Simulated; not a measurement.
## linear Rh chain under tension and compression

Wanted: energy, moment and open channels of the linear Rh chain from 12 % compression to 30 % stretch.

Calculated with an electronic-structure code; DFT PBEsol, plane waves, PAW; relaxation of a chain's period, in the first sound run; inputs show where later runs differ.

This is a report of a sequence of runs, with most program output left out.

### 1. Starting point

The cell holds 1 atom: 1 Rh. Cell: a = 7.500 Å, b = 7.500 Å, c = 2.641 Å, α = 90.0°, β = 90.0°, γ = 90.0°. Vacuum lies along a and b. The structure's axis is c.

### 2. Relaxing the period

Band widths follow the bond lengths, so the chain is relaxed first. The atoms and the third cell vector are free; the box across stays fixed as vacuum. Moments are seeded so that a magnetic state can form if it lies lower. A Fermi-Dirac smearing is set since the result may be a metal. The pressure printed is a third of the stress's trace over the whole box, vacuum included; only the stress along the axis is relaxed.

Contents of input.yaml:

```yaml
crystal:
  lattice:
    - [7.5, 0.0, 0.0]
    - [0.0, 7.5, 0.0]
    - [0.0, 0.0, 2.6412]
  atoms:
    - { symbol: Rh, position: [0.5, 0.5, 0.0], spin: 1.0 }
magnetization:
  spin_polarized: true
kpoints:
  mp_grid: { grid: [1, 1, 31] }
scf:
  occupations: { method: fermi_dirac, width: 0.05 }
hamiltonian:
  xc: pbesol
relax:
  cell: { fix: [a, b, alpha, beta, gamma] }
  max_steps: 60
```

Run with:

```console
$ dft run input.yaml --threads 4 --pin off --max-ram 8192MiB --backend cpu --events-out ev --progress --plain --runs-dir out
```

The job ended after 27 s (4 threads of Intel Xeon Platinum 8375C at 2.90GHz (Ice Lake), shared host; peak memory 0.47 GiB; 54 s of CPU time).

Step by step:

```tsv
step	energy less that of the first step (eV)	largest force component (eV/Å)	pressure (GPa)	volume (Å³)
1	0.0000	0.0000	-1.79	148.57
2	-0.2570	0.0000	-2.39	141.32
3	-0.5500	0.0000	-1.97	134.08
4	-0.7309	0.0000	-0.73	126.84
5	-0.7409	0.0000	0.31	123.11
6	-0.7458	0.0000	-0.09	124.40
7*	-0.7434	0.0000	-0.09	124.40
```

Relaxation steps marked * repeat the geometry before them on a plane-wave basis chosen anew for their cell, so energy and pressure can jump there.

```tsv
cell as run	before	after	change
c (Å)	2.641	2.212	-16.3 %
```

Final coordinates:

```
Rh
1.0
     7.50000    0.00000    0.00000
     0.00000    7.50000    0.00000
     0.00000    0.00000    2.21155
Rh
1
Direct
  0.50000 0.50000 0.00000
```

This step gave:

```yaml
energy_at_zero_smearing: -6335.0136 eV
total_moment: 0.3382 μB
absolute_moment: 0.3383 μB
cell_length_along_the_wire: 2.212 Å
```

Site moment by atom:

```tsv
atom	site moment (μB)
Rh1	0.252
```

The cell's length comes to 2.212 Å with an absolute moment of 0.34 μB a cell. That is -16 % against the start, more than a small adjustment.

The cell shrank by 16.3 % in its periodic edges.

### 3. At a set period, period over the relaxed period 0.88, k-mesh 1×1×42

This step: DFT PBEsol, plane waves, PAW; channels and complex bands of a perfect chain.

The period is set to 0.88 times the relaxed one: shorter bonds widen the bands.

The cell differs from the one that the last finished run ended in (c 2.212 → 1.946 Å).

input.yaml, the sections that differ from step 2:

```yaml
crystal:
  lattice:
    - [7.5, 0.0, 0.0]
    - [0.0, 7.5, 0.0]
    - [0.0, 0.0, 1.946165067]
  atoms:
    - { symbol: Rh, position: [0.5, 0.5, 0.0], spin: 0.25 }
kpoints:
  mp_grid: { grid: [1, 1, 42] }
output:
  transmission:
    e_range: [-2, 2]
    de: 0.035
    kmesh: [1, 1]
    reduced_basis: true
    leads: [[0, 0]]
  stress: true
# magnetization, scf, hamiltonian: as in step 2
# relax: removed
```

It took 64 s on 4 threads; peak memory 0.54 GiB; 2.2 min of CPU time.

Numbers from this step:

```
energy at zero smearing                                   : -6334.0134 eV
channels at the energy nearest the Fermi level, spin up   : 4
channels at the energy nearest the Fermi level, spin down : 4
conductance of the lead as this run defines it            : 4.529 G₀
band gap                                                  : 0 eV
```

Table of open channels of the lead by energy, zero at the Fermi level:

```tsv
energy (eV)	spin up	spin down
-2.000	5	5
-1.790	6	6
-1.615	6	6
-1.405	6	6
-1.195	6	6
-0.985	6	6
-0.810	6	6
-0.600	6	6
-0.390	6	6
-0.215	6	6
-0.005	4	4
0.205	4	4
0.415	4	4
0.590	4	4
0.800	4	4
1.010	4	4
1.185	4	4
1.395	4	4
1.605	4	4
1.815	4	4
```

At the computed energy nearest the Fermi level there are 4 spin-up and 4 spin-down channels, and the thermal average gives 4.53 G₀.

### 4. At a set period, period over the relaxed period 0.92, k-mesh 1×1×40

The period is set to 0.92 times the relaxed one: shorter bonds widen the bands.

The cell differs from the one that the last finished run ended in (c 1.946 → 2.035 Å).

Edit input.yaml of step 3 so:

```diff
@@ -4,3 +4,3 @@
     - [0.0, 7.5, 0.0]
-    - [0.0, 0.0, 1.946165067]
+    - [0.0, 0.0, 2.0346271155]
   atoms:
@@ -10,3 +10,3 @@
 kpoints:
-  mp_grid: { grid: [1, 1, 42] }
+  mp_grid: { grid: [1, 1, 40] }
 scf:
```

It took 50 s on 4 threads; peak memory 0.48 GiB; 1.7 min of CPU time.

At the computed energy nearest the Fermi level there are 4 spin-up and 6 spin-down channels, and the thermal average gives 4.72 G₀.

For the conductance of the lead as this run defines it, step 3 gave 4.53 G₀; this run, with period over the relaxed period 0.92 and k-mesh 1×1×40, gives 4.72 G₀ (+4 %).

### 5. At a set period, period over the relaxed period 0.96, k-mesh 1×1×38

The period is set to 0.96 times the relaxed one: shorter bonds widen the bands.

The cell differs from the one that the last finished run ended in (c 2.035 → 2.123 Å).

Edit input.yaml of step 4 so:

```diff
@@ -4,3 +4,3 @@
     - [0.0, 7.5, 0.0]
-    - [0.0, 0.0, 2.0346271155]
+    - [0.0, 0.0, 2.123089164]
   atoms:
@@ -10,3 +10,3 @@
 kpoints:
-  mp_grid: { grid: [1, 1, 40] }
+  mp_grid: { grid: [1, 1, 38] }
 scf:
```

The job ended after 45 s (4 threads; peak memory 0.48 GiB; 95 s of CPU time).

At the computed energy nearest the Fermi level there are 4 spin-up and 6 spin-down channels, and the thermal average gives 4.88 G₀.

Between step 3 and this run (period over the relaxed period 0.96 and k-mesh 1×1×38) the value for the conductance of the lead as this run defines it moves from 4.53 G₀ to 4.88 G₀ (+8 %).

### 6. The chain at a fixed length, period over the relaxed period 1, k-mesh 1×1×37

The period is set to 1.0 times the relaxed one, as the point of reference.

Edit input.yaml of step 5 so:

```diff
@@ -4,3 +4,3 @@
     - [0.0, 7.5, 0.0]
-    - [0.0, 0.0, 2.123089164]
+    - [0.0, 0.0, 2.2115512125]
   atoms:
@@ -10,3 +10,3 @@
 kpoints:
-  mp_grid: { grid: [1, 1, 38] }
+  mp_grid: { grid: [1, 1, 37] }
 scf:
```

Wall time 43 s (4 threads); peak memory 0.48 GiB; 91 s of CPU time.

At the computed energy nearest the Fermi level there are 4 spin-up and 6 spin-down channels, and the thermal average gives 4.87 G₀.

Between step 3 and this run (period over the relaxed period 1 and k-mesh 1×1×37) the value for the conductance of the lead as this run defines it moves from 4.53 G₀ to 4.87 G₀ (+7 %).

### 7. At a set period, period over the relaxed period 1.04, k-mesh 1×1×35

The period is set to 1.04 times the relaxed one: longer bonds narrow the bands.

The cell differs from the one that the last finished run ended in (c 2.212 → 2.300 Å).

Edit input.yaml of step 6 so:

```diff
@@ -4,3 +4,3 @@
     - [0.0, 7.5, 0.0]
-    - [0.0, 0.0, 2.2115512125]
+    - [0.0, 0.0, 2.3000132611]
   atoms:
@@ -10,3 +10,3 @@
 kpoints:
-  mp_grid: { grid: [1, 1, 37] }
+  mp_grid: { grid: [1, 1, 35] }
 scf:
```

The job ended after 39 s (4 threads; peak memory 0.48 GiB).

At the computed energy nearest the Fermi level there are 4 spin-up and 6 spin-down channels, and the thermal average gives 4.78 G₀. The change of length costs 0.063 eV a cell and leaves an absolute moment of 0.24 μB a cell.

For the conductance of the lead as this run defines it, step 3 gave 4.53 G₀; this run, with period over the relaxed period 1.04 and k-mesh 1×1×35, gives 4.78 G₀ (+6 %).

### 8. The chain at a fixed length, period over the relaxed period 1.08, k-mesh 1×1×34

The period is set to 1.08 times the relaxed one: longer bonds narrow the bands.

The cell differs from the one that the last finished run ended in (c 2.300 → 2.388 Å).

Edit input.yaml of step 7 so:

```diff
@@ -4,3 +4,3 @@
     - [0.0, 7.5, 0.0]
-    - [0.0, 0.0, 2.3000132611]
+    - [0.0, 0.0, 2.3884753096]
   atoms:
@@ -10,3 +10,3 @@
 kpoints:
-  mp_grid: { grid: [1, 1, 35] }
+  mp_grid: { grid: [1, 1, 34] }
 scf:
```

The job ended after 33 s (4 threads; peak memory 0.48 GiB).

At the computed energy nearest the Fermi level there are 4 spin-up and 6 spin-down channels, and the thermal average gives 4.86 G₀. The change of length costs 0.212 eV a cell and leaves an absolute moment of 0.41 μB a cell.

Between step 3 and this run (period over the relaxed period 1.08 and k-mesh 1×1×34) the value for the conductance of the lead as this run defines it moves from 4.53 G₀ to 4.86 G₀ (+7 %).

### 9. The chain at a fixed length, period over the relaxed period 1.13, k-mesh 1×1×33

The period is set to 1.13 times the relaxed one: longer bonds narrow the bands.

The cell differs from the one that the last finished run ended in (c 2.388 → 2.499 Å).

Edit input.yaml of step 8 so:

```diff
@@ -4,3 +4,3 @@
     - [0.0, 7.5, 0.0]
-    - [0.0, 0.0, 2.3884753096]
+    - [0.0, 0.0, 2.4990528702]
   atoms:
@@ -10,3 +10,3 @@
 kpoints:
-  mp_grid: { grid: [1, 1, 34] }
+  mp_grid: { grid: [1, 1, 33] }
 scf:
```

It took 47 s on 4 threads; peak memory 0.54 GiB.

At the computed energy nearest the Fermi level there are 4 spin-up and 6 spin-down channels, and the thermal average gives 4.88 G₀. The change of length costs 0.463 eV a cell and leaves an absolute moment of 0.57 μB a cell.

For the conductance of the lead as this run defines it, step 3 gave 4.53 G₀; this run, with period over the relaxed period 1.13 and k-mesh 1×1×33, gives 4.88 G₀ (+8 %).

### 10. At a set period, period over the relaxed period 1.2, k-mesh 1×1×31

The period is set to 1.2 times the relaxed one: longer bonds narrow the bands.

The cell differs from the one that the last finished run ended in (c 2.499 → 2.654 Å).

Edit input.yaml of step 9 so:

```diff
@@ -4,3 +4,3 @@
     - [0.0, 7.5, 0.0]
-    - [0.0, 0.0, 2.4990528702]
+    - [0.0, 0.0, 2.6538614551]
   atoms:
@@ -10,3 +10,3 @@
 kpoints:
-  mp_grid: { grid: [1, 1, 33] }
+  mp_grid: { grid: [1, 1, 31] }
 scf:
```

Elapsed: 45 s, on 4 threads; peak memory 0.53 GiB; 1.8 min of CPU time.

At the computed energy nearest the Fermi level there are 1 spin-up and 6 spin-down channels, and the thermal average gives 3.50 G₀. The change of length costs 0.777 eV a cell and leaves an absolute moment of 1.98 μB a cell.

For the conductance of the lead as this run defines it, step 3 gave 4.53 G₀; this run, with period over the relaxed period 1.2 and k-mesh 1×1×31, gives 3.50 G₀ (-23 %).

### 11. At a set period, period over the relaxed period 1.3, k-mesh 1×1×28

The period is set to 1.3 times the relaxed one: longer bonds narrow the bands.

The cell differs from the one that the last finished run ended in (c 2.654 → 2.875 Å).

Edit input.yaml of step 10 so:

```diff
@@ -4,3 +4,3 @@
     - [0.0, 7.5, 0.0]
-    - [0.0, 0.0, 2.6538614551]
+    - [0.0, 0.0, 2.8750165763]
   atoms:
@@ -10,3 +10,3 @@
 kpoints:
-  mp_grid: { grid: [1, 1, 31] }
+  mp_grid: { grid: [1, 1, 28] }
 scf:
```

The job ended after 36 s (4 threads; peak memory 0.47 GiB; 88 s of CPU time).

At the computed energy nearest the Fermi level there are 1 spin-up and 5 spin-down channels, and the thermal average gives 2.86 G₀. The change of length costs 1.186 eV a cell and leaves an absolute moment of 2.07 μB a cell.

For the conductance of the lead as this run defines it, step 3 gave 4.53 G₀; this run, with period over the relaxed period 1.3 and k-mesh 1×1×28, gives 2.86 G₀ (-37 %).

### 12. The series together

Times are for 4 threads of Intel Xeon Platinum 8375C at 2.90GHz (Ice Lake), shared host. Results by setting:

```tsv
no.	period over the relaxed period	conductance of the lead as this run defines it (G₀)	absolute moment (μB)	energy at zero smearing less the lowest (eV)	time	memory (GiB)
1	0.88	4.529	0	1.006	64 s	0.54
2	0.92	4.715	0.1506	0.3833	50 s	0.48
3	0.96	4.880	0.2454	0.08302	45 s	0.48
4	1	4.866	0.2516	0	43 s	0.48
5	1.04	4.782	0.2418	0.06272	39 s	0.48
6	1.08	4.863	0.4088	0.2121	33 s	0.48
7	1.13	4.879	0.5748	0.4634	47 s	0.54
8	1.2	3.496	1.981	0.7769	45 s	0.53
9	1.3	2.859	2.072	1.186	36 s	0.47
```

### 13. A varied input

This step: DFT PBEsol, plane waves, PAW; channels and complex bands of a perfect chain; changed: output.transmission.reduced_basis = false, output.transmission.e_range = [-0.5, 0.5], output.transmission.de = 0.05.

The atoms of the run at the relaxed period are kept and the input is varied, to see whether the result depends on it.

input.yaml, the sections that differ from step 11:

```yaml
crystal:
  lattice:
    - [7.5, 0.0, 0.0]
    - [0.0, 7.5, 0.0]
    - [0.0, 0.0, 2.2115512125]
  atoms:
    - { symbol: Rh, position: [0.5, 0.5, 0.0], spin: 0.25 }
kpoints:
  mp_grid: { grid: [1, 1, 37] }
output:
  transmission:
    e_range: [-0.5, 0.5]
    de: 0.05
    kmesh: [1, 1]
    reduced_basis: false
    leads: [[0, 0]]
  stress: true
# magnetization, scf, hamiltonian: as in step 11
```

Wall time 74 s (4 threads); peak memory 1.5 GiB.

This step gave:

```yaml
energy_at_zero_smearing: -6335.0196 eV
total_moment: 0.2501 μB
absolute_moment: 0.2516 μB
channels_at_the_energy_nearest_the_fermi_level_spin_up: 4
channels_at_the_energy_nearest_the_fermi_level_spin_down: 6
```

Table of open channels of the lead by energy, zero at the Fermi level:

```tsv
energy (eV)	spin up	spin down
-0.500	6	6
-0.450	6	6
-0.400	6	6
-0.350	6	6
-0.300	6	6
-0.250	6	6
-0.200	6	6
-0.150	4	6
-0.100	4	6
-0.050	4	6
0.000	4	6
0.050	4	4
0.100	4	4
0.150	4	4
0.200	4	4
0.250	4	4
0.300	4	4
0.350	4	4
0.400	4	4
0.450	4	4
0.500	4	4
```

Site moment by atom:

```tsv
atom	site moment (μB)
Rh1	0.195
```

It took 74 s against 43 s for the run it varies; the program gives no conductance for this window, step and temperature, so that result is lost.

The total moment, absolute moment, channels at the energy nearest the Fermi level, spin up and channels at the energy nearest the Fermi level, spin down stay within 0.2 % plus 0.001 of the run it varies.

### 14. What came out

| Quantity | Value |
| --- | --- |
| relaxed cell length | 2.212 Å |
| conductance at period × 0.88 | 4.53 G₀ |
| conductance at period × 1.0 | 4.87 G₀ |
| conductance at period × 1.13 | 4.88 G₀ |
| conductance at period × 1.3 | 2.86 G₀ |
| absolute moment at period × 0.88 | 0 μB |
| absolute moment at period × 1.0 | 0.252 μB |
| absolute moment at period × 1.3 | 2.07 μB |

What this shows: In these runs no moment survives at the shortest period, and one is present from a factor of 0.92 on: longer bonds narrow the bands, which favours exchange splitting. The conductance goes from 4.53 G₀ at the shortest period to 2.86 G₀ at the longest, while the magnetic state changes too. Transport is coherent and elastic here: the atoms are frozen, so scattering by vibrations plays no part. No search over magnetic orders was made; another may lie lower. For the perfect chain only parallel moments were started; its antiparallel and spiral orders were not tested. Conductances of a perfect chain off the multiples of half a G0 come from band edges within the thermal window; the square box also splits pairs of bands that an isolated chain keeps degenerate, which moves such edges. The lead's cell of one atom keeps the chain straight and evenly spaced; a zigzag or dimerised form may lie lower.

[Logs are printed without paths, hosts, clocks, repeated set-up lines and the standing remarks that a program may print on its own settings, such as how far it seeks lower states.]

[Hosts, paths, dates, database ids (printed as entryN), source tags and the programs' standing remarks are cut or masked in the printed files.]
